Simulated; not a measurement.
# ZrSe2/ZrSe2 (1T multilayer): the gap up the ladder of methods

Which level of theory is worth its cost for the gap of ZrSe2/ZrSe2 (1T multilayer)?

Main program and level: unnamed code; density functionals, hybrids and G0W0, plane waves, PAW.

In doubt: masses and optical values from hybrid runs of this build are listed as unsure (step 6), which bears on the screening that GW takes from such a start.

## (1) Set-up

The cell holds 6 atoms: 2 Zr and 4 Se. Cell: a = 3.713 Å, b = 3.713 Å, c = 41.400 Å, α = 90.0°, β = 90.0°, γ = 120.0°. Regions: layer 1 (ZrSe2), 3 atoms (1 Zr and 2 Se); layer 2 (ZrSe2), 3 atoms (1 Zr and 2 Se). Vacuum lies along c.

The structure was relaxed with LDA. The runs that relaxed it are not among those shown. The Coulomb interaction is cut off across the vacuum.

## (2) LDA on the 6×6×1 mesh

The cheap functional maps the bands first; the places of the edges decide which points the dearer methods must see.

This step: DFT, LDA, plane waves, PAW; PAW set soft_1.

input.yaml reads:

```yaml
crystal:
  lattice:
    - [3.7126241146, 0.0, 0.0]
    - [-1.8563120573, 3.2152267979, 0.0]
    - [0.0, 0.0, 41.4]
  atoms:
    - { symbol: Zr, position: [0.0, 0.0, 0.4281342289] }
    - { symbol: Se, position: [0.3333333333, 0.6666666667, 0.4661160946] }
    - { symbol: Se, position: [0.6666666667, 0.3333333333, 0.39033827] }
    - { symbol: Zr, position: [0.0, 0.0, 0.5718657711] }
    - { symbol: Se, position: [0.3333333333, 0.6666666667, 0.60966173] }
    - { symbol: Se, position: [0.6666666667, 0.3333333333, 0.5338839054] }
  periodic: [true, true, false]
kpoints:
  mp_grid: { grid: [6, 6, 1] }
  band_path:
    path:
      - [0, 0, 0]
      - [0.5, 0, 0]
      - [0.3333333333333, 0.3333333333333, 0]
      - [0, 0, 0]
    npoints: 10
hamiltonian:
  xc: lda
  pseudopotentials: { kind: paw, paw: { folder: soft_1 }, xc_functional: pbe }
scf:
  occupations: { method: fermi_dirac, width: 0.02 }
  n_extra_bands: 6
output:
  eigenvalues: true
  forces: true
  stress: true
  write_density: true
  write_potential: true
  elf: true
  volumetric_format: npy
```

Started as:

```
$ dft run input.yaml --threads 4 --pin off --max-ram 17510MiB --backend cpu --events-out ev --progress --plain --runs-dir out
```

Numbers of over 12 decimals in the logs are rounded to 6 here.

The log of the run:

```text
scf.n_extra_bands = 6 over 44 filled bands (N_el = 88.0): the run solves 50 bands
Engine: dft, aarch64-unknown-linux-gnu
Pseudopotentials: kind: paw
Pseudopotential: Zr, paw, valence charge 12, recommended cutoff 420 eV (normal), soft_1/Zr.paw
Pseudopotential: Se, paw, valence charge 16, recommended cutoff 420 eV (normal), soft_1/Se.paw
Functional definition: SPW92
  exchange = slater_x
  correlation = pw_c
Crystal: 6 atoms, lattice volume = 494.189 Å³
Basis set: ecut = 420 eV, 9715 PW (Γ)
Bands: 50, of which v1, the nominal top of the filled ones, is band 44 counted from 1 (43 counted from 0)
Symmetry: 12 space group operations
Space group: P-3m1 (ITA 164), of the structure as read, at distance tolerance 7.9e-5 Å
k-points: 7 of 36
Non-local potential: Zr, projectors of the file, l = 0: 3, l = 1: 2, l = 2: 2, l = 3: 1
Non-local potential: Se, projectors of the file, l = 0: 2, l = 1: 2, l = 2: 3, l = 3: 1
PAW form: soft (Blöchl's): semilocal exchange-correlation on the pseudo side does not see the compensation charge
PAW frozen core: Zr, regenerated for the run's functional, and the local potential with it (the file was generated under x = pbe(κ = 0.804, μ = 0.219515), c = pbe(β = 0.066725))
PAW frozen core: Se, regenerated for the run's functional, and the local potential with it (the file was generated under x = pbe(κ = 0.804, μ = 0.219515), c = pbe(β = 0.066725))
PAW one-centre angular grid: Zr, 590 points (default); XC on 64 Gauss nodes
PAW one-centre angular grid: Se, 590 points (default); XC on 64 Gauss nodes
Initial density: superposition of atomic densities (neutral atoms: chi_scale 0, normalization atom)
Initial wavefunctions: pseudopotential atomic-orbital guess
Functional: x = slater, c = lda
SCF iter   1: F=—  HF=-29697.035562 eV  |F-HF|=—  |Δ(HF+E_count)|=         —  Δρ=2.10e-2  dr2=3.25e0  ethr=3.10e-3  ⟨swp⟩=10.7  Hψ=1668  notcnv=0
preconditioner: auto → Resta (q_TF=auto, 2.046 Å⁻¹)  ε∞=2.6  [insulator: Δε(μ)=0.777 eV  Ē_g=7.530 eV  σ=0.020 eV  W_gap=1.00  n_scr=80 (ndim 8)  ℏωp=9.4 eV  f_vac=0.693  D(μ)=0.00/eV (n_scr^D=0)  ε∞_Penn≈2.6  vacuum switching on, ρ_ref=4.1e-3 e/Å³]
SCF iter   2: F=—  HF=-29696.038484 eV  |F-HF|=—  |Δ(HF+E_count)|=   9.97e-1  Δρ=8.26e-3  dr2=4.83e-1  ethr=3.10e-3  ⟨swp⟩=3.9  Hψ=692  notcnv=0  defer=10
preconditioner: auto → LDOS  [insulator: Δε(μ)=0.192 eV  Ē_g=7.016 eV  σ=0.020 eV  W_gap=0.98  n_scr=80 (ndim 8)  ℏωp=9.4 eV  f_vac=0.693  D(μ)=0.11/eV (n_scr^D=2)  ε∞_Penn≈2.8  β→1.0]
SCF iter   3: F=—  HF=-29696.095553 eV  |F-HF|=—  |Δ(HF+E_count)|=   5.71e-2  Δρ=6.46e-3  dr2=1.00e0  ethr=5.49e-4  ⟨swp⟩=4.4  Hψ=867  notcnv=0  defer=10
SCF iter   4: F=—  HF=-29695.908172 eV  |F-HF|=—  |Δ(HF+E_count)|=   1.87e-1  Δρ=1.39e-3  dr2=2.74e-2  ethr=5.49e-4  ⟨swp⟩=4.1  Hψ=647  notcnv=0  defer=9
SCF iter   5: F=—  HF=-29695.903067 eV  |F-HF|=—  |Δ(HF+E_count)|=   5.10e-3  Δρ=2.78e-4  dr2=6.30e-4  ethr=3.11e-5  ⟨swp⟩=3.0  Hψ=600  notcnv=0  defer=9
SCF iter   6: F=—  HF=-29695.902950 eV  |F-HF|=—  |Δ(HF+E_count)|=   1.17e-4  Δρ=1.08e-4  dr2=1.95e-4  ethr=7.16e-7  ⟨swp⟩=3.9  Hψ=759  notcnv=0  defer=9
SCF iter   7: F=—  HF=-29695.902948 eV  |F-HF|=—  |Δ(HF+E_count)|=   1.95e-6  Δρ=4.08e-5  dr2=5.17e-6  ethr=2.22e-7  ⟨swp⟩=2.9  Hψ=437  notcnv=0  defer=9
SCF iter   8: F=—  HF=-29695.903107 eV  |F-HF|=—  |Δ(HF+E_count)|=   1.59e-4  Δρ=1.10e-5  dr2=2.46e-7  ethr=5.87e-9  ⟨swp⟩=3.3  Hψ=755  notcnv=0  defer=9
SCF iter   9: F=-29695.903107 eV  HF=-29695.903107 eV  |F-HF|=4.81e-9  |Δ(HF+E_count)|=   2.48e-7  Δρ=2.79e-6  dr2=2.67e-8  ethr=1.14e-10  ⟨swp⟩=23.7  Hψ=3532  notcnv=0
SCF 1 converged in 9 iterations: F = -29695.903107 eV  dr2 = 2.67e-8
[...]
NSCF: frozen V_eff on 31 k-points
WARN: The output density's exchange-correlation potential varies sharply where the density is thin. Do not read a vacuum level from v_tot or v_xc, or from such a field of the output density. On a cell that repeats whose density bears no net charge and no dipole along the vacuum's axis use v_es (v_loc + v_h of the components); under efield.dipole_correction with no amplitude use v_es + v_field, which holds any externa [...]
SCF converged after 9 iterations
Free energy (F): -29695.903107 eV
Harris-Foulkes:  -29695.903107 eV  (|F-HF|=4.81e-9)
Internal energy: -29695.902695 eV  (E = F + TS)
E sigma→0 (E₀):  -29695.902901 eV
Entropy (-TS):   -0.000412 eV (-0.069 meV/atom)
Fermi energy:    -5.557883 eV
--- Per-component energies (eV) ---
  E_band       = -3071.572444
  E_kinetic    = 1081.037451
  E_local      = -396948.791454  (includes V_loc(G=0)·N_el)
  E_nonlocal   = -1247.694728
  E_hartree    = 197872.716012
  E_xc         = -648.817404
  E_vxc        = -730.547462  (∫ρ·V_xc dr)
  E_paw        = -13900.139835  (= ΣΔE_a)
  E_vpaw       = -971.012176  (= ΣTr[D̂ρ^β])
  E_aug_tail   = -0.001544  (compensation charges beyond the density's cutoff)
  E_ewald      = 184086.178567
  E_core_change = 9.610240  (= ΣΔE_core)
  E_smearing   = -0.000412  (= −TS)
  E_closure    = -0.000000  (closes the sum)
  Σ components = -29695.903107   (vs F -29695.903107, Δ=0.00e0)
--- Forces (eV/Å), atoms counted from 1 ---
  atom   1  Zr     0.00000000    -0.00000000     0.00063157
  atom   2  Se    -0.00000000    -0.00000000     0.00017966
  atom   3  Se     0.00000000     0.00000000     0.00080723
  atom   4  Zr     0.00000000     0.00000000    -0.00063157
  atom   5  Se     0.00000000    -0.00000000    -0.00080723
  atom   6  Se    -0.00000000     0.00000000    -0.00017966
  max |Σ_I F_I| component: 2.31e-18 eV/Å
--- 2D stress c σ (N/m, compression-positive) ---
        0.003413       0.000000       0.000000
       -0.000000       0.003413       0.000000
        0.000000       0.000000       0.000000
  P = ½ c Tr σ = 0.0034 N/m
--- Band table (eV; the first three rows and the last of 7) ---
  k-point 0: bands = [... 40 lower, -5.7857, -5.7857, -5.6382, -5.6382, -4.6838, -4.6838, -4.6609, -4.6609, ... 2 higher]
  k-point 1: bands = [... 40 lower, -6.7754, -6.5328, -6.3602, -6.1217, -4.7423, -4.7242, -3.8699, -3.8406, ... 2 higher]
  k-point 2: bands = [... 40 lower, -7.3197, -6.9497, -6.7318, -6.6588, -5.2661, -5.1549, -3.2712, -3.1990, ... 2 higher]
  k-point 6: bands = [... 40 lower, -8.0489, -7.8456, -7.8456, -7.5999, -3.8716, -3.8363, -3.4482, -3.4482, ... 2 higher]
```

Wall time 7.1 s (4 threads of Arm Neoverse V2, shared host); peak memory 1 GiB.

Numbers from this step:

| Item | Value |
| --- | --- |
| filled bands | 44 |
| gap | 0.1689 eV |
| valence top at | Γ |
| conduction bottom at | M |
| least direct gap | 0.9544 eV |
| cell height | 41.4 Å |
| thickness between outer atoms | 9.080 Å |
| ionisation potential (top face) | 5.638 eV |
| electron affinity (top face) | 5.469 eV |

The gap is indirect, with the least direct gap 0.79 eV higher.

## (3) LDA+SOC on the 6×6×1 mesh

Spin-orbit coupling can split or shift the edges; a non-collinear run measures by how much.

This step: DFT, LDA with spin-orbit coupling, plane waves, PAW; PAW set soft_1.

input.yaml, as its differences from that of step 2:

```diff
@@ -16,14 +16,13 @@
   band_path:
-    path:
-      - [0, 0, 0]
-      - [0.5, 0, 0]
-      - [0.3333333333333, 0.3333333333333, 0]
-      - [0, 0, 0]
-    npoints: 10
+    path: [[0.0, 0.0, 0.0], [0.5, 0.0, 0.0], [0.3333333333, 0.3333333333, 0.0]]
+    npoints: 1
 hamiltonian:
   xc: lda
-  pseudopotentials: { kind: paw, paw: { folder: soft_1 }, xc_functional: pbe }
+  pseudopotentials: { kind: paw_fr, paw: { folder: soft_1 }, xc_functional: pbe }
 scf:
   occupations: { method: fermi_dirac, width: 0.02 }
-  n_extra_bands: 6
+  n_extra_bands: 12
+magnetization:
+  noncollinear: true
+  spin_orbit: true
 output:
@@ -32,5 +31 @@
   stress: true
-  write_density: true
-  write_potential: true
-  elf: true
-  volumetric_format: npy
```

The log of the run:

```text
[...]
non-collinear run that drives no moment, with spin-orbit: no starting moment large enough to seed its density (crystal.atoms[].spin), no starting occupations that ask for one, no magnetisation constraint and no magnetic field, so the semilocal B_xc is pinned to zero
Crystal: 6 atoms, lattice volume = 494.189 Å³
Basis set: ecut = 420 eV, 9715 PW (Γ)
Bands: 100, of which v1, the nominal top of the filled ones, is band 88 counted from 1 (87 counted from 0)
Symmetry: 12 space group operations + 12 with time reversal
[...]
k-points: 7 of 36
Projection manifold: j_resolved (fully-relativistic pseudo-atomic orbitals)
[...]
atom   2  Se     0.00000000    -0.00000000     0.02332965
  atom   3  Se     0.00000000     0.00000000    -0.02571743
  atom   4  Zr    -0.00000000     0.00000000    -0.00467891
  atom   5  Se     0.00000000    -0.00000000     0.02571743
  atom   6  Se     0.00000000     0.00000000    -0.02332965
  max |Σ_I F_I| component: 3.47e-18 eV/Å
--- 2D stress c σ (N/m, compression-positive) ---
       -0.207712       0.000000       0.000000
        0.000000      -0.207712       0.000000
        0.000000       0.000000       0.000000
  P = ½ c Tr σ = -0.2077 N/m
--- Band table (eV; the first three rows and the last of 7) ---
  k-point 0: bands = [... 84 lower, -5.6302, -5.6302, -5.4795, -5.4795, -4.6810, -4.6810, -4.6737, -4.6737, ... 8 higher]
  k-point 1: bands = [... 84 lower, -6.3889, -6.3889, -6.0770, -6.0770, -4.7366, -4.7366, -4.7192, -4.7192, ... 8 higher]
  k-point 2: bands = [... 84 lower, -6.8287, -6.8287, -6.5674, -6.5674, -5.2603, -5.2603, -5.1502, -5.1502, ... 8 higher]
  k-point 6: bands = [... 84 lower, -7.8165, -7.8165, -7.5977, -7.5977, -3.8650, -3.8650, -3.8303, -3.8303, ... 8 higher]
[key lines of the parts left out:]
SCF converged after 11 iterations
Magnetization: |M| = 0.0000 μB,  M = (+0.0000, +0.0000, +0.0000) μB
Free energy (F): -29698.169716 eV
Fermi energy:    -5.490290 eV
```

Wall time 33 s (4 threads); peak memory 2.9 GiB.

Numbers from this step:

| Property | Result |
| --- | --- |
| gap | 0.01563 eV |
| valence top at | Γ |
| conduction bottom at | M |
| least direct gap | 0.7985 eV |
| cell height | 41.4 Å |
| thickness between outer atoms | 9.080 Å |
| ionisation potential (top face) | 5.479 eV |
| electron affinity (top face) | 5.464 eV |

The gap by band count is 0.02 eV. The coupling has all but closed it or inverted the bands, so the difference from LDA may be no measure of the shift.

## (4) HSE06 on the 6×6×1 mesh

HSE06 mixes in a quarter of exact exchange at short range. Exchange couples all pairs of k points, which makes a full band path dear, so levels are read on the mesh and at chosen points.

This step: DFT, HSE06, plane waves, PAW; PAW set soft_1.

input.yaml, the sections that differ from step 3:

```yaml
hamiltonian:
  xc: hse06
  pseudopotentials: { kind: paw, paw: { folder: soft_1 } }
scf:
  occupations: { method: fixed }
  n_extra_bands: 6
output:
  eigenvalues: true
# crystal, kpoints: as in step 3
# magnetization: removed
```

The log of the run:

```text
[...]
davidson cushion auto → on  (no smearing: the cushion is to keep the highest requested band from converging to the state above it; pin scf.eigensolver.cushion to override)
Crystal: 6 atoms, lattice volume = 494.189 Å³
Basis set: ecut = 420 eV, 9715 PW (Γ)
Bands: 50, of which v1, the nominal top of the filled ones, is band 44 counted from 1 (43 counted from 0)
[... 1 set-up line as in the run before ...]
[...]
k-points: 7 of 36
[...]
k-point 0: bands = [... 40 lower, -6.1139, -6.1139, -5.9579, -5.9579, -4.1832, -4.1832, -4.1587, -4.1587, ... 2 higher]
  k-point 1: bands = [... 40 lower, -7.1764, -6.8719, -6.6782, -6.4641, -4.2544, -4.2471, -3.3189, -3.3025, ... 2 higher]
  k-point 2: bands = [... 40 lower, -7.7856, -7.4024, -7.1651, -7.0773, -4.8369, -4.7330, -2.6015, -2.5236, ... 2 higher]
  k-point 6: bands = [... 40 lower, -8.6318, -8.4033, -8.4033, -8.1898, -3.2529, -3.2036, -2.8026, -2.8026, ... 2 higher]
  the weakly bound empty levels are not read free of the cell's end (exact_exchange)
[key lines of the parts left out:]
Free energy (F): -30263.260631 eV
Fermi energy:    -5.957923 eV
```

Wall time 2.4 min (4 threads); peak memory 8.7 GiB; 9.1 min of CPU time.

This step gave:

```yaml
gap: 0.8830 eV
valence_top_at: Γ
conduction_bottom_at: M
least_direct_gap: 1.775 eV
ionisation_potential_top_face: 5.958 eV
electron_affinity_top_face: 5.075 eV
```

The gap stands +0.71 eV against LDA.

## (5) G0W0@LDA, 6×6×1 mesh, 588 empty bands, screening to 65 eV, PAW set soft_1 files

G0W0 replaces the xc potential by the self-energy, built once from these orbitals. Only a window of levels is corrected, while the sums run over the empty bands that the input names. This step takes PAW set soft_1 files.

This step: G0W0 on LDA, plane waves, PAW; PAW set soft_1.

input.yaml, as its differences from that of step 4:

```diff
@@ -15,12 +15,13 @@
   mp_grid: { grid: [6, 6, 1] }
-  band_path:
-    path: [[0.0, 0.0, 0.0], [0.5, 0.0, 0.0], [0.3333333333, 0.3333333333, 0.0]]
-    npoints: 1
 hamiltonian:
-  xc: hse06
-  pseudopotentials: { kind: paw, paw: { folder: soft_1 } }
+  xc: lda
+  pseudopotentials: { kind: paw, paw: { folder: soft_1 }, xc_functional: pbe }
 scf:
   occupations: { method: fixed }
-  n_extra_bands: 6
-output:
-  eigenvalues: true
+  convergence: { dr2_threshold: 1.0e-10 }
+gw:
+  n_empty_bands: 588
+  ecut_chi: 65.0
+  qp_bands: [v2, c2]
+  qp_kpoints: band_edges
+  screening: { model: contour_deformation }
```

The log of the run:

```text
[...]
Crystal: 6 atoms, lattice volume = 494.189 Å³
Basis set: ecut = 420 eV, 9715 PW (Γ)
Bands: 53, of which v1, the nominal top of the filled ones, is band 44 counted from 1 (43 counted from 0)
[... 1 set-up line as in the run before ...]
[...]
k-points: 7 of 36
[...]
1    46     -4.7242   -10.5348    -4.5737   -15.7972  0.6930    -3.9980    -4.0355  root
[...]
3    43     -6.9231   -17.1149     1.9262   -15.0959  0.6883    -7.0166    -7.0159  root
     3    44     -6.6707   -17.6149     1.9119   -15.6031  0.6982    -6.7710    -6.7706  root
     3    45     -5.4693   -10.2932    -4.0173   -14.9181  0.7016    -4.8378    -4.8617  root
     3    46     -5.3367   -10.5773    -4.0027   -15.2036  0.7002    -4.6861    -4.7131  root
[key lines of the parts left out:]
SCF converged after 12 iterations
Free energy (F): -29695.903028 eV
Fermi energy:    -5.637614 eV
```

It took 7.5 min on 4 threads; peak memory 4.8 GiB.

Numbers from this step:

```yaml
bands_summed: 632
plane_waves_in_the_screening_matrix: 625
g0w0_gap_on_the_mesh: 0.7689 eV
k_of_the_valence_top: 0, 0, 0
k_of_the_conduction_bottom: 0, -0.5, 0
starting_gap_on_the_mesh: 0.1683 eV
least_direct_g0w0_gap_on_the_computed_points: 1.690 eV
```

The gap on the mesh goes from 0.17 eV to 0.77 eV, a correction of +0.60 eV. Between the two edge states, bare exchange in place of the xc potential would open the gap by 6.01 eV, and correlation takes back 5.41 eV.

## (6) G0W0@HSE06, 6×6×1 mesh, 273 empty bands, screening to 39 eV, PAW set soft_1 files

One-shot GW remembers its start. Another functional's orbitals and levels show by how much. Bands and cutoff are not those of the step before, so part of the change comes from them.

This step: G0W0 on HSE06, plane waves, PAW; PAW set soft_1.

input.yaml, as its differences from that of step 5:

```diff
@@ -16,10 +16,9 @@
 hamiltonian:
-  xc: lda
-  pseudopotentials: { kind: paw, paw: { folder: soft_1 }, xc_functional: pbe }
+  xc: hse06
+  pseudopotentials: { kind: paw, paw: { folder: soft_1 } }
 scf:
   occupations: { method: fixed }
-  convergence: { dr2_threshold: 1.0e-10 }
 gw:
-  n_empty_bands: 588
-  ecut_chi: 65.0
+  n_empty_bands: 273
+  ecut_chi: 39
   qp_bands: [v2, c2]
```

The log of the run:

```text
[...]
Crystal: 6 atoms, lattice volume = 494.189 Å³
Basis set: ecut = 420 eV, 9715 PW (Γ)
Bands: 53, of which v1, the nominal top of the filled ones, is band 44 counted from 1 (43 counted from 0)
[... 1 set-up line as in the run before ...]
[...]
k-points: 7 of 36
[...]
SCF iter   9: F=-30251.990577 eV  HF=-30251.990582 eV  |F-HF|=4.87e-6  |Δ(HF+E_count)|=   1.67e-6  Δρ=2.37e-5  dr2=4.99e-6  ethr=3.34e-8  ⟨swp⟩=4.3  Hψ=1243  notcnv=0  defer=1
[...]
1    45     -4.2545    -9.9667    -4.0528   -14.5861  0.7502    -3.6777    -3.6879  root
     1    46     -4.2471   -10.0508    -4.0145   -14.6432  0.7513    -3.6587    -3.6692  root
[...]
3    43     -7.3923   -17.2357     2.0732   -15.4004  0.7500    -7.1561    -7.1544  root
     3    44     -7.1515   -17.6574     2.0728   -15.8376  0.7573    -6.9001    -6.8985  root
     3    45     -5.0749    -9.7369    -3.6048   -13.8706  0.7591    -4.5383    -4.5461  root
     3    46     -4.9481    -9.9909    -3.5698   -14.1175  0.7584    -4.3824    -4.3913  root
[key lines of the parts left out:]
Free energy (F): -30263.260631 eV
Fermi energy:    -5.957910 eV
```

Elapsed: 12 min, on 4 threads; peak memory 8.7 GiB.

Numbers from this step:

```yaml
bands_summed: 317
plane_waves_in_the_screening_matrix: 241
g0w0_gap_on_the_mesh: 1.101 eV
k_of_the_valence_top: 0, 0, 0
k_of_the_conduction_bottom: 0, -0.5, 0
starting_gap_on_the_mesh: 0.8830 eV
least_direct_g0w0_gap_on_the_computed_points: 2.070 eV
```

Against the run with 6×6×1 mesh, 588 empty bands, screening to 65 eV, PAW set soft_1 files on LDA, the gap moves by +0.33 eV, while the start moved by +0.71 eV.

## (7) Gap and cost by level

Times are wall times on 4 threads of Arm Neoverse V2, shared host, good to a factor of about two. G0W0 rows are gaps on the mesh, lowered by the amount that the mesh misses the start's edges, a rough step that assumes the same correction there, and left as they are where G0W0 moved an edge. Each GW time includes its own self-consistent start, and the row with a band path holds that path's cost.

| level | mesh | empty bands, cutoff | gap (eV) | least direct gap (eV) | time |
| --- | --- | --- | --- | --- | --- |
| LDA | 6×6×1 | - | 0.17 | 0.95 | 7.1 s |
| LDA+SOC | 6×6×1 | - | 0.02 | 0.80 | 33 s |
| HSE06 | 6×6×1 | - | 0.88 | 1.77 | 2.4 min |
| G0W0@LDA | 6×6×1 | 588, 65 eV | 0.77 | - | 7.5 min |
| G0W0@HSE06 | 6×6×1 | 273, 39 eV | 1.10 | - | 12 min |

## (8) Results

| Property | Result |
| --- | --- |
| LDA | 0.17 eV |
| LDA+SOC | 0.02 eV |
| HSE06 | 0.88 eV |
| G0W0@LDA | 0.77 eV (632 bands) |
| G0W0@HSE06 | 1.10 eV (317 bands) |
| how G0W0 is read | gap on the mesh, lowered by the amount that the mesh misses the start's edges, a rough step that assumes the same correction there |
| known limits | not at the basis limit; coarse mesh for a sheet; no spin-orbit coupling |

**Reading.** The lowest rung within 0.25 eV of G0W0@LDA is HSE06 (0.88 eV), though that yardstick moves with the start of G0W0. Of the functionals, HSE06 lies nearest G0W0@LDA (+0.11 eV), at 0.32 times its time. The G0W0 values span 0.33 eV over their starting points, which themselves span 0.71 eV; the highest and lowest are at different counts of bands, so the spread is not like for like. Spin-orbit coupling changes the LDA gap by −0.15 eV; only rows marked SOC hold it. The G0W0 rows differ in bands and cutoff, so their differences hold a basis part of either sign. Bands and cutoff are finite, so the gap is not at the basis limit. The miss can reach some tenths of an eV and take either sign; the mesh is an error of its own. Mesh or cutoff lie under what a gap needs, so these runs test behaviour and cost; their gaps are not to be quoted. The mesh in the plane is coarse for a sheet; gap and any exciton binding can still move on denser ones.

[Paths, hosts, dates, memory and timing lines, banners, echoed tables and standing remarks are left out of the program output.]

[Logs are printed without paths, hosts, clocks, repeated set-up lines and the standing remarks that a program may print on its own settings, such as how far it seeks lower states.]

[Runs of the session that timed out or met a known fault of the program may be left out.]

[Cells called generated may have been cut or substituted from an entry of the Crystallography Open Database or the Materials Project.]

[Hosts, paths, dates, database ids (printed as entryN), source tags and the programs' standing remarks are cut or masked in the printed files.]
